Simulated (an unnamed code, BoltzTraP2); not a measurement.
# Band extrema and thermoelectric coefficients of MgH2 (invented, CdI2 type), part 2 of 4

How do electrons and holes move in MgH2 (invented, CdI2 type)? Find the band edges, their curvature and the transport coefficients against doping.

unnamed code; DFT LDA, scalar-relativistic, plane waves, PAW.

So far, gap on the ground-state mesh (eV): step 2 (a first look on a coarse mesh) 3.82; step 3 (relaxing cell and atoms) 3.66.

### Step 4. Relaxation

Gaps and masses hang on the geometry, which is therefore relaxed at this level first.

The input, input.yaml:

```yaml
crystal:
  lattice:
    - [2.9713075658, -2.861e-07, 0.0]
    - [-1.4856535351, 2.5732279775, 0.0]
    - [0.0, 0.0, 4.19403114]
  atoms:
    - { symbol: Mg, position: [0.0, 0.0, 0.0] }
    - { symbol: H, position: [0.3333333333, 0.6666666667, 0.2203073298] }
    - { symbol: H, position: [0.6666666667, 0.3333333333, 0.7796926702] }
kpoints:
  mp_grid: { grid: [9, 9, 6] }
hamiltonian:
  xc: lda
scf:
  occupations: { method: gaussian, width: 0.02 }
output:
  forces: true
  stress: true
  eigenvalues: true
  write_density: true
  write_potential: true
  elf: true
  volumetric_format: npy
relax:
  adjacent_minimum: "off"
  f_tol: 0.005
  max_steps: 80
  cell: { stress_tol: 0.05 }
```

Launch:

```
> dft run input.yaml --threads 2 --pin off --max-ram 5120MiB --backend cpu --events-out ev --progress --plain --runs-dir out
```

Numbers of over 12 decimals in the logs are rounded to 6 here.

Log:

```text
[...]
Crystal: 3 atoms, lattice volume = 32.067 Å³
Basis set: ecut = 420 eV, 615 PW (Γ)
Bands: 10, of which v1, the nominal top of the filled ones, is band 6 counted from 1 (5 counted from 0)
Symmetry: 12 space group operations
[...]
k-points: 62 of 486
[...]
SCF iter   1: F=—  HF=-1933.263849 eV  |F-HF|=—  |Δ(HF+E_count)|=         —  Δρ=1.17e-2  dr2=2.93e-2  ethr=1.77e-3  ⟨swp⟩=6.0  Hψ=4229  notcnv=0
[...]
SCF iter   6: F=-1933.249880 eV  HF=-1933.249880 eV  |F-HF|=5.12e-8  |Δ(HF+E_count)|=   1.55e-7  Δρ=1.05e-5  dr2=7.32e-8  ethr=8.33e-10  ⟨swp⟩=7.6  Hψ=3138  notcnv=0
SCF 1 converged in 6 iterations: F = -1933.249880 eV  dr2 = 7.32e-8
[...]
relax step   1: F+E_penalty+E_count = -1933.24987996 eV  Δ(F+E_penalty+E_count) = +0.000e0 eV  max|allowed force component| = 3.785e-2 eV/Å  Δτ_max = 0.0000 Å  P = +0.088 GPa  Ω = 32.067 Å³  (6 SCF iters, dr2 threshold 1.00e-7 eV, accepted)
Crystal: 3 atoms, lattice volume = 31.829 Å³
[...]
SCF iter   4: F=-1933.249990 eV  HF=-1933.249990 eV  |F-HF|=5.92e-9  |Δ(HF+E_count)|=   8.69e-7  Δρ=5.88e-6  dr2=5.94e-9  ethr=1.69e-9  ⟨swp⟩=6.9  Hψ=3223  notcnv=0
SCF 2 converged in 4 iterations: F = -1933.249990 eV  dr2 = 5.94e-9
relax step   2: F+E_penalty+E_count = -1933.24998955 eV  Δ(F+E_penalty+E_count) = -1.096e-4 eV  max|allowed force component| = 3.742e-2 eV/Å  Δτ_max = 0.0230 Å  P = -0.043 GPa  Ω = 31.829 Å³  energy of the carried Pulay correction = +1.466e-4 eV  (4 SCF iters, dr2 threshold 2.03e-7 eV, rejected (line search))
Crystal: 3 atoms, lattice volume = 31.957 Å³
[...]
SCF iter   6: F=-1933.250371 eV  HF=-1933.250371 eV  |F-HF|=1.14e-12  |Δ(HF+E_count)|=  5.00e-12  Δρ=7.14e-8  dr2=1.53e-12  ethr=1.00e-12  ⟨swp⟩=5.5  Hψ=2145  notcnv=0
SCF 3 converged in 6 iterations: F = -1933.250371 eV  dr2 = 1.53e-12
relax step   3: F+E_penalty+E_count = -1933.25037116 eV  Δ(F+E_penalty+E_count) = -4.912e-4 eV  max|allowed force component| = 1.626e-3 eV/Å  Δτ_max = 0.0112 Å  P = +0.002 GPa  Ω = 31.957 Å³  energy of the carried Pulay correction = +6.784e-5 eV  (6 SCF iters, accepted)
[...]
SCF iter   1: F=—  HF=-1933.250301 eV  |F-HF|=—  |Δ(HF+E_count)|=         —  Δρ=8.34e-6  dr2=2.34e-9  ethr=7.18e-7  ⟨swp⟩=3.3  Hψ=5809  notcnv=0
eigensolver tolerance schedule: the retry pair's looser diagonalisation over-reported the residual by 36814.63 of it (diagonalisation noise at an unbounded share of the residual, at the tolerance the schedule requests for it); recorded, not acted on — ethr = c·dr2/N_el stays at c = 1.0e-1
[...]
SCF iter   2: F=—  HF=-1933.250302 eV  |F-HF|=—  |Δ(HF+E_count)|=   1.57e-7  Δρ=4.18e-6  dr2=5.45e-10  ethr=1.95e-11  ⟨swp⟩=2.6  Hψ=1086  notcnv=0
[...]
SCF iter   4: F=-1933.250302 eV  HF=-1933.250302 eV  |F-HF|=2.96e-12  |Δ(HF+E_count)|=  1.59e-12  Δρ=1.49e-7  dr2=2.84e-12  ethr=1.00e-12  ⟨swp⟩=5.1  Hψ=2119  notcnv=0
SCF 4 converged in 4 iterations: F = -1933.250302 eV  dr2 = 2.84e-12
relax step   4: F+E_penalty+E_count = -1933.25030158 eV  Δ(F+E_penalty+E_count) = +6.959e-5 eV  max|allowed force component| = 1.628e-3 eV/Å  Δτ_max = 0.0000 Å  P = +0.001 GPa  Ω = 31.957 Å³  stress off target by 6.63e-3 GPa  SCF on the basis re-selected at this cell (its energy is not comparable with the rows above)  (4 SCF iters)
[...]
SCF converged after 4 iterations
Free energy (F): -1933.250302 eV
[...]
Internal energy: -1933.250302 eV  (E = F + TS)
E sigma→0 (E₀):  -1933.250302 eV
Fermi energy:    3.275572 eV
[...]
--- Forces (eV/Å), atoms counted from 1 ---
  atom   1  Mg     0.00000000     0.00000000     0.00000000
  atom   2  H      0.00000000     0.00000000     0.00162790
  atom   3  H     -0.00000000    -0.00000000    -0.00162790
  max |Σ_I F_I| component: 5.78e-19 eV/Å
--- Stress (GPa, compression-positive) ---
        0.004701       0.000000      -0.000000
        0.000000       0.004701       0.000000
       -0.000000       0.000000      -0.006631
  P = ⅓ Tr σ = 0.0009 GPa (0.009 kbar)
--- Band table (eV; the first three rows and the last of 62) ---
[...]
--- Relaxed structure (3 steps of the walk, 2 accepted, 1 SCFs on fresh bases) ---
[...]
cell:  # Å, volume = 31.9568 Å³
    - [2.967287, -2.8573020653348e-7, -1.985427244768819e-19]
    - [-1.483643, 2.569746, 1.985427244768818e-19]
    - [-2.8024507875438946e-19, 1.6179960763892874e-19, 4.190963]
  atoms:
    - { symbol: Mg, position: [0, 0, 0] }
    - { symbol: H, position: [0.333333, 0.666667, 0.222968] }
    - { symbol: H, position: [0.666667, 0.333333, 0.777032] }
```

It took 2.7 s on 2 threads of Arm Neoverse V2, shared host; peak memory 0.28 GiB.

The steps of the relaxation:

| step | energy less that of the first step (eV) | largest force component (eV/Å) | pressure (GPa) | volume (Å³) |
| --- | --- | --- | --- | --- |
| 1 | 0.0000 | 0.0378 | 0.09 | 32.07 |
| 2 | -0.0001 | 0.0374 | -0.04 | 31.83 |
| 3 | -0.0005 | 0.0016 | 0.00 | 31.96 |
| 4* | -0.0004 | 0.0016 | 0.00 | 31.96 |

Relaxation steps marked * repeat the geometry before them on a plane-wave basis chosen anew for their cell, so energy and pressure can jump there. Relaxation step 2 was tried and not accepted.

The run keeps the 12 symmetry operations that it works with, so distortions that break them were not tested.

```
conventional cell, symmetrised  before  after  change
                         a (Å)   2.971  2.967  -0.1 %
                         b (Å)   2.971  2.967  -0.1 %
                         c (Å)   4.194  4.191  -0.1 %
              volume (Å³/atom)   10.69  10.65  -0.3 %
```

The atoms that moved most (Å, as changes of fractional coordinates times the final cell):

```
atom     dx     dy      dz  length
  H3  0.000  0.000  -0.011   0.011
  H2  0.000  0.000   0.011   0.011
```

The relaxed structure:

```xyz
3
Lattice="2.9673 0.0000 0.0000 -1.4836 2.5697 0.0000 0.0000 0.0000 4.1910" Properties=species:S:1:pos:R:3 pbc="T T T"
Mg    0.0000    0.0000    0.0000
H     0.0000    1.7132    0.9344
H     1.4836    0.8566    3.2565
```

Numbers from this step:

- free energy: -1933.2503 eV
- pressure: 9.23e-4 GPa
- energy per atom: -644.4168 eV
- volume per atom: 10.65 Å³
- CBM k: 0, 0.4444, -0.3333
- gap on the ground-state mesh: 3.566 eV
- direct gap on the ground-state mesh: 4.504 eV

ELF in the ac plane at fractional y = 0.000, with atoms of Mg within 0.2 Å of it. It is the smooth field of the valence electrons, not physical close to the nuclei.

Values, 19 rows by 15 columns, each cell a mean:
```
0.28 0.32 0.43 0.30 0.07 0.07 0.23 0.34 0.34 0.23 0.07 0.07 0.30 0.43 0.32
0.41 0.42 0.37 0.16 0.05 0.15 0.41 0.55 0.55 0.42 0.15 0.05 0.16 0.37 0.42
0.30 0.27 0.15 0.06 0.08 0.36 0.67 0.76 0.76 0.67 0.36 0.08 0.06 0.14 0.27
0.08 0.06 0.04 0.06 0.23 0.59 0.81 0.87 0.88 0.81 0.59 0.23 0.06 0.04 0.06
0.03 0.03 0.06 0.14 0.38 0.68 0.84 0.89 0.89 0.83 0.67 0.39 0.14 0.06 0.03
0.04 0.05 0.09 0.18 0.37 0.60 0.75 0.82 0.82 0.75 0.59 0.37 0.18 0.09 0.05
0.05 0.05 0.08 0.13 0.24 0.37 0.49 0.55 0.55 0.49 0.37 0.24 0.13 0.08 0.05
0.03 0.04 0.05 0.07 0.10 0.15 0.19 0.21 0.21 0.19 0.15 0.10 0.07 0.05 0.04
0.02 0.02 0.03 0.03 0.04 0.05 0.06 0.06 0.06 0.06 0.05 0.04 0.03 0.03 0.02
0.02 0.02 0.02 0.03 0.04 0.04 0.05 0.05 0.05 0.05 0.04 0.04 0.03 0.03 0.02
0.03 0.03 0.04 0.06 0.09 0.13 0.16 0.18 0.18 0.16 0.13 0.09 0.06 0.04 0.03
0.05 0.05 0.07 0.13 0.22 0.35 0.46 0.52 0.52 0.46 0.35 0.22 0.13 0.07 0.05
0.05 0.05 0.09 0.18 0.36 0.58 0.74 0.81 0.81 0.74 0.58 0.36 0.18 0.09 0.05
0.03 0.03 0.06 0.15 0.39 0.67 0.83 0.89 0.89 0.83 0.67 0.39 0.15 0.06 0.03
0.07 0.05 0.04 0.07 0.25 0.60 0.81 0.88 0.88 0.82 0.60 0.25 0.07 0.04 0.05
0.28 0.25 0.13 0.06 0.09 0.38 0.68 0.78 0.78 0.68 0.38 0.10 0.06 0.13 0.25
0.40 0.41 0.35 0.15 0.05 0.17 0.44 0.57 0.57 0.44 0.17 0.05 0.15 0.35 0.41
0.29 0.33 0.43 0.29 0.07 0.08 0.24 0.36 0.36 0.24 0.07 0.07 0.29 0.43 0.33
0.18 0.25 0.41 0.35 0.09 0.05 0.17 0.26 0.26 0.17 0.05 0.09 0.35 0.41 0.25
```
Columns run along a (3.0 Å), rows up along c (4.2 Å). Atoms in or near the plane, at fractional coordinates: Mg at (0.00, 0.00).

Valence density in the ac plane at fractional y = 0.000, with atoms of Mg within 0.2 Å of it. It is the smooth field of the valence electrons, not physical close to the nuclei.

Ten steps, logarithmic in the rise over the least value, from '0' (0 e/Å³) to '9' (31 e/Å³):
```
986310000001368
764200000000246
431000000000013
100000000000000
000000000000000
000000000000000
000000000000000
000000000000000
000000000000000
000000000000000
000000000000000
000000000000000
000000000000000
000000000000000
000000000000000
000000000000000
100000000000000
431000000000013
764200000000246
986310000001368
997410000001479
```
Columns run along a (3.0 Å), rows up along c (4.2 Å). Atoms in or near the plane, at fractional coordinates: Mg at (0.00, 0.00).

Electrostatic potential energy in the ac plane at fractional y = 0.000, with atoms of Mg within 0.2 Å of it. With pseudopotentials it is smooth inside the atoms' cores, unlike the true potential.

Values in eV, 19 rows by 15 columns, each cell a mean:
```
-62 -61 -53 -26  -9  -2   2   3   3   2  -2  -9 -26 -53 -61
-56 -49 -32 -15  -5   0   2   4   4   2   0  -5 -15 -32 -49
-25 -22 -14  -6  -1   2   3   4   4   4   2  -1  -6 -14 -22
 -7  -6  -4  -1   1   3   4   5   5   5   3   1  -1  -4  -6
 -1   0   1   2   4   5   5   6   6   6   5   3   2   1   0
  3   3   4   4   5   6   6   6   6   6   6   5   4   4   3
  5   5   5   6   6   7   7   7   7   7   7   6   6   5   5
  6   6   6   7   7   7   7   7   7   7   7   7   7   6   6
  6   7   7   7   7   7   8   8   8   7   7   7   7   7   7
  7   7   7   7   7   7   8   8   8   8   7   7   7   7   7
  6   6   6   7   7   7   7   7   7   7   7   7   7   6   6
  5   5   5   6   6   7   7   7   7   7   7   6   6   5   5
  3   3   4   5   5   6   6   6   6   6   6   5   5   4   3
  0   0   1   3   4   5   6   6   6   5   5   4   3   1   0
 -7  -6  -3  -1   1   4   5   5   5   4   3   2  -1  -3  -6
-23 -20 -12  -6  -1   2   4   4   4   4   2  -1  -6 -12 -20
-53 -46 -31 -14  -5   0   3   4   4   3   0  -5 -14 -31 -46
-62 -61 -51 -25  -8  -2   2   3   3   2  -2  -8 -25 -51 -61
-62 -62 -62 -31 -10  -2   1   3   3   1  -2 -10 -31 -62 -62
```
Columns run along a (3.0 Å; values clipped at the 3rd and 97th percentile), rows up along c (4.2 Å). Atoms in or near the plane, at fractional coordinates: Mg at (0.00, 0.00).

### Step 5. Tight relaxation

The runs that follow take small differences, which need a base closer to rest than an ordinary relaxation gives.

The input, input.yaml:

```yaml
crystal:
  lattice:
    - [2.967286624, -2.857e-07, 0.0]
    - [-1.4836430645, 2.5697457395, 0.0]
    - [0.0, 0.0, 4.1909625729]
  atoms:
    - { symbol: Mg, position: [0.0, 0.0, 0.0] }
    - { symbol: H, position: [0.3333333333, 0.6666666667, 0.2229677045] }
    - { symbol: H, position: [0.6666666667, 0.3333333333, 0.7770322955] }
kpoints:
  mp_grid: { grid: [9, 9, 6] }
hamiltonian:
  xc: lda
scf:
  occupations: { method: fixed }
output:
  forces: true
  stress: true
  eigenvalues: true
relax:
  adjacent_minimum: "off"
  f_tol: 0.001
  max_steps: 60
  cell: { stress_tol: 0.01 }
```

Log:

```text
[...]
Crystal: 3 atoms, lattice volume = 31.957 Å³
Basis set: ecut = 420 eV, 615 PW (Γ)
Bands: 10, of which v1, the nominal top of the filled ones, is band 6 counted from 1 (5 counted from 0)
Symmetry: 12 space group operations
[...]
k-points: 62 of 486
[...]
--- Relaxed structure (4 steps of the walk, 4 accepted, 1 SCFs on fresh bases) ---
[...]
cell:  # Å, volume = 31.9169 Å³
    - [2.967316, -2.85747007017208e-7, -3.591961244422432e-19]
    - [-1.483658, 2.569771, 1.1973203260497358e-19]
    - [-5.07324614212762e-19, 0, 4.185645]
  atoms:
    - { symbol: Mg, position: [0, 0, 0] }
    - { symbol: H, position: [0.333333, 0.666667, 0.223328] }
    - { symbol: H, position: [0.666667, 0.333333, 0.776672] }
[key lines of the parts left out:]
SCF converged after 5 iterations
Free energy (F): -1933.250301 eV
Fermi energy:    1.508157 eV
P = ⅓ Tr σ = -0.0020 GPa (-0.020 kbar)
```

Run time: 3.1 s. Hardware: 2 threads; peak memory 0.27 GiB; 5.6 s of CPU time.

Relaxation path:

```
step  energy less that of the first step (eV)  largest force component (eV/Å)  pressure (GPa)  volume (Å³)
   1                                   0.0000                          0.0014            0.00        31.96
   2                                   0.0000                          0.0011           -0.01        31.94
   3                                   0.0000                          0.0006            0.00        31.93
   4                                   0.0000                          0.0001            0.00        31.92
  5*                                   0.0000                          0.0001            0.00        31.92
```

Relaxation steps marked * repeat the geometry before them on a plane-wave basis chosen anew for their cell, so energy and pressure can jump there.

The run keeps the 12 symmetry operations that it works with, so distortions that break them were not tested.

```csv
"conventional cell, symmetrised",before,after,change
a (Å),2.967,2.967,+0.0 %
b (Å),2.967,2.967,+0.0 %
c (Å),4.191,4.186,-0.1 %
volume (Å³/atom),10.65,10.64,-0.1 %
```

The relaxed structure:

```xyz
3
Lattice="2.9673 0.0000 0.0000 -1.4837 2.5698 0.0000 0.0000 0.0000 4.1856" Properties=species:S:1:pos:R:3 pbc="T T T"
Mg    0.0000    0.0000    0.0000
H     0.0000    1.7132    0.9348
H     1.4837    0.8566    3.2509
```

Numbers from this step:

```yaml
pressure: -0.002024 GPa
volume_per_atom: 10.64 Å³
gap_on_the_ground_state_mesh: 3.558 eV
direct_gap_on_the_ground_state_mesh: 4.502 eV
```

The cell shrank by 0.1 % in volume.

### Step 6. Band mesh and path

Transport needs the bands over the whole zone. They are solved at fixed density on 18×18×10 points, with empty bands.

The input, input.yaml:

```yaml
crystal:
  lattice:
    - [2.9673158605, -2.857e-07, 0.0]
    - [-1.4836576828, 2.5697710591, 0.0]
    - [0.0, 0.0, 4.1856447903]
  atoms:
    - { symbol: Mg, position: [0.0, 0.0, 0.0] }
    - { symbol: H, position: [0.3333333333, 0.6666666667, 0.2233277338] }
    - { symbol: H, position: [0.6666666667, 0.3333333333, 0.7766722662] }
kpoints:
  mp_grid: { grid: [9, 9, 6] }
  band_path:
    path:
      - [[0.0, 0.0, 0.0], [0.5, 0.0, 0.0], [0.33333333, 0.33333333, 0.0], [0.0, 0.0, 0.0], [0.0, 0.0, 0.5], [0.5, 0.0, 0.5], [0.33333333, 0.33333333, 0.5], [0.0, 0.0, 0.5]]
      - [[0.5, 0.0, 0.5], [0.5, 0.0, 0.0]]
      - [[0.33333333, 0.33333333, 0.5], [0.33333333, 0.33333333, 0.0]]
    npoints: 8
hamiltonian:
  xc: lda
scf:
  occupations: { method: gaussian, width: 0.01 }
  n_extra_bands: 9
output:
  eigenvalues: true
  boltztrap: { nscf_kmesh: [18, 18, 10] }
checkpoint:
  read: start.run
  write: ck
  compress: false
  write_wavefunctions: false
  write_every: 100000
```

Log:

```text
[...]
Crystal: 3 atoms, lattice volume = 31.917 Å³
Basis set: ecut = 420 eV, 613 PW (Γ)
Bands: 15, of which v1, the nominal top of the filled ones, is band 6 counted from 1 (5 counted from 0)
Symmetry: 12 space group operations
[...]
k-points: 62 of 486
[...]
SCF iter   2: F=-1933.250301 eV  HF=-1933.250301 eV  |F-HF|=4.34e-11  |Δ(HF+E_count)|=   1.57e-8  Δρ=3.78e-7  dr2=2.58e-11  ethr=1.00e-12  ⟨swp⟩=5.2  Hψ=3449  notcnv=0
SCF 1 converged in 2 iterations: F = -1933.250301 eV  dr2 = 2.58e-11
[...]
NSCF: frozen V_eff on 75 k-points
[...]
SCF converged after 2 iterations
Free energy (F): -1933.250301 eV
[...]
Internal energy: -1933.250301 eV  (E = F + TS)
E sigma→0 (E₀):  -1933.250301 eV
Fermi energy:    3.287079 eV
[...]
--- Band table (eV; the first three rows and the last of 62) ---
  k-point 0: bands = [... 2 lower, -38.9512, -38.9512, -5.2383, 0.8943, 6.5871, 14.4986, 16.1258, 16.1258, ... 5 higher]
  k-point 1: bands = [... 2 lower, -38.9512, -38.9512, -5.0712, 0.1651, 7.6808, 14.6021, 16.2219, 16.2219, ... 5 higher]
  k-point 2: bands = [... 2 lower, -38.9512, -38.9512, -4.6435, -1.0669, 9.9673, 14.4298, 16.1982, 16.4349, ... 5 higher]
  k-point 61: bands = [... 2 lower, -38.9931, -38.9931, 0.3406, 0.3406, 6.9057, 6.9057, 7.3386, 8.0407, ... 5 higher]
```

It took 2.7 s on 2 threads; peak memory 0.29 GiB; 5 s of CPU time.

Electronic bands along the path, in eV, zero at the Fermi level of the run; v1 is the highest filled band, c1 the lowest empty one:

| point | v2 | v1 | c1 | c2 | c3 | c4 |
| --- | --- | --- | --- | --- | --- | --- |
| Γ | -8.53 | -2.39 | 3.30 | 11.21 | 12.84 | 12.84 |
| halfway | -7.25 | -1.87 | 4.41 | 5.41 | 8.83 | 10.46 |
| M | -4.53 | -2.97 | 2.97 | 5.78 | 8.18 | 8.65 |
| halfway | -4.19 | -2.86 | 2.92 | 5.92 | 6.02 | 9.06 |
| K | -3.26 | -3.26 | 2.34 | 5.86 | 5.86 | 8.71 |
| halfway | -6.84 | -1.77 | 4.78 | 5.13 | 6.79 | 10.56 |
| Γ | -8.53 | -2.39 | 3.30 | 11.21 | 12.84 | 12.84 |
| halfway | -8.16 | -3.75 | 5.47 | 11.35 | 12.85 | 13.04 |
| A | -7.62 | -4.98 | 8.50 | 10.18 | 13.27 | 13.27 |
| halfway | -6.39 | -3.95 | 4.62 | 7.35 | 10.69 | 11.18 |
| L | -3.96 | -2.91 | 1.93 | 2.53 | 10.10 | 10.18 |
| halfway | -3.66 | -2.78 | 2.39 | 2.93 | 6.17 | 7.53 |
| H | -2.95 | -2.95 | 3.62 | 3.62 | 4.05 | 4.75 |
| halfway | -6.00 | -3.65 | 4.16 | 6.86 | 8.61 | 9.48 |
| A | -7.62 | -4.98 | 8.50 | 10.18 | 13.27 | 13.27 |
| jump to L | -3.96 | -2.91 | 1.93 | 2.53 | 10.10 | 10.18 |
| halfway | -4.29 | -2.90 | 2.21 | 3.97 | 8.80 | 9.70 |
| M | -4.53 | -2.97 | 2.97 | 5.78 | 8.18 | 8.65 |
| jump to H | -2.95 | -2.95 | 3.62 | 3.62 | 4.05 | 4.75 |
| halfway | -3.11 | -3.11 | 2.85 | 4.53 | 4.53 | 6.78 |
| K | -3.26 | -3.26 | 2.34 | 5.86 | 5.86 | 8.71 |

The electronic bands as a text plot (rows in eV, shown from -8.5 to 4.8 only):

```
    4.5 |   +          ++ +    +      + +    ++ ++        +   +
    3.9 |  + +             +                  ++   +         +
    3.4 |++   +        +    +++        + +   ++   +      +   +
    2.8 |      +++++  +                    +++ +++      +  ++ ++
    2.3 |           ++                  + +++            ++     +
    1.7 |                                ++             +
    1.2 |
    0.6 |
    0.1 |
   -0.5 |
   -1.1 |
   -1.6 |   **          **
   -2.2 |***  *        *  ****
   -2.7 |      *****  *       *          *********      *****
   -3.3 |           **         *       **    * *  *          ****
   -3.8 |          *  *         *     *   ***      *    *
   -4.4 |       ***              *   *   *      **  **   ****
   -4.9 |      *       *          ***   *         *   **
   -5.5 |                              *
   -6.0 |     *         *                          *
   -6.6 |    *           *            *             *
   -7.1 |   *                       **               *
   -7.7 |  *              *      ***                  **
   -8.2 |**                ******
         Γ      M    K       Γ    A       L   H       A|L  M|H  K
```

On this path the gap is indirect, 3.67 eV, with the valence top between K and Γ and the conduction bottom between A and L. The least direct gap is 4.76 eV.

### Step 7. Locating the extrema

An extremum need not lie on a mesh point. Small steps around each candidate give slope and curvature, and a Newton step moves towards the true extremum.

input.yaml, the sections that differ from step 6:

```yaml
kpoints:
  mp_grid: { grid: [9, 9, 6] }
output:
  eigenvalues: true
  eigenstates:
    kpoints:
      - [0.0, 0.444444444, -0.4]
      - [0.032075015, 0.42840694, -0.4]
      - [-3.0e-09, 0.472222224, -0.4]
      - [0.0, 0.444444444, -0.354755535]
      - [0.022680458, 0.452746072, -0.4]
      - [0.022680463, 0.41346236, -0.4]
      - [0.022680461, 0.433104216, -0.368007332]
      - [0.022680461, 0.433104216, -0.431992668]
      [... 30 more points cut here ...]
# crystal, hamiltonian, scf, checkpoint: as in step 6
```

Log:

```text
[...]
Crystal: 3 atoms, lattice volume = 31.917 Å³
Basis set: ecut = 420 eV, 613 PW (Γ)
Bands: 15, of which v1, the nominal top of the filled ones, is band 6 counted from 1 (5 counted from 0)
Symmetry: 12 space group operations
[...]
k-points: 62 of 486
[...]
SCF iter   2: F=-1933.250301 eV  HF=-1933.250301 eV  |F-HF|=4.34e-11  |Δ(HF+E_count)|=   1.57e-8  Δρ=3.78e-7  dr2=2.58e-11  ethr=1.00e-12  ⟨swp⟩=5.2  Hψ=3449  notcnv=0
SCF 1 converged in 2 iterations: F = -1933.250301 eV  dr2 = 2.58e-11
[...]
SCF converged after 2 iterations
Free energy (F): -1933.250301 eV
[...]
Internal energy: -1933.250301 eV  (E = F + TS)
E sigma→0 (E₀):  -1933.250301 eV
Fermi energy:    3.287079 eV
[...]
--- Band table (eV; the first three rows and the last of 62) ---
  k-point 0: bands = [... 2 lower, -38.9512, -38.9512, -5.2383, 0.8943, 6.5871, 14.4986, 16.1258, 16.1258, ... 5 higher]
  k-point 1: bands = [... 2 lower, -38.9512, -38.9512, -5.0712, 0.1651, 7.6808, 14.6021, 16.2219, 16.2219, ... 5 higher]
  k-point 2: bands = [... 2 lower, -38.9512, -38.9512, -4.6435, -1.0669, 9.9673, 14.4298, 16.1982, 16.4349, ... 5 higher]
  k-point 61: bands = [... 2 lower, -38.9931, -38.9931, 0.3406, 0.3406, 6.9057, 6.9057, 7.3386, 8.0407, ... 5 higher]
```

Run time: 0.94 s. Hardware: 2 threads; peak memory 0.25 GiB.

[end of part 2 of 4]

[Launcher and loader lines and one remark on files are left out of these logs.]

[Logs are printed without paths, hosts, clocks, repeated set-up lines and the standing remarks that a program may print on its own settings, such as how far it seeks lower states.]

[Hosts, paths, dates, database ids (printed as entryN), source tags and the programs' standing remarks are cut or masked in the printed files.]
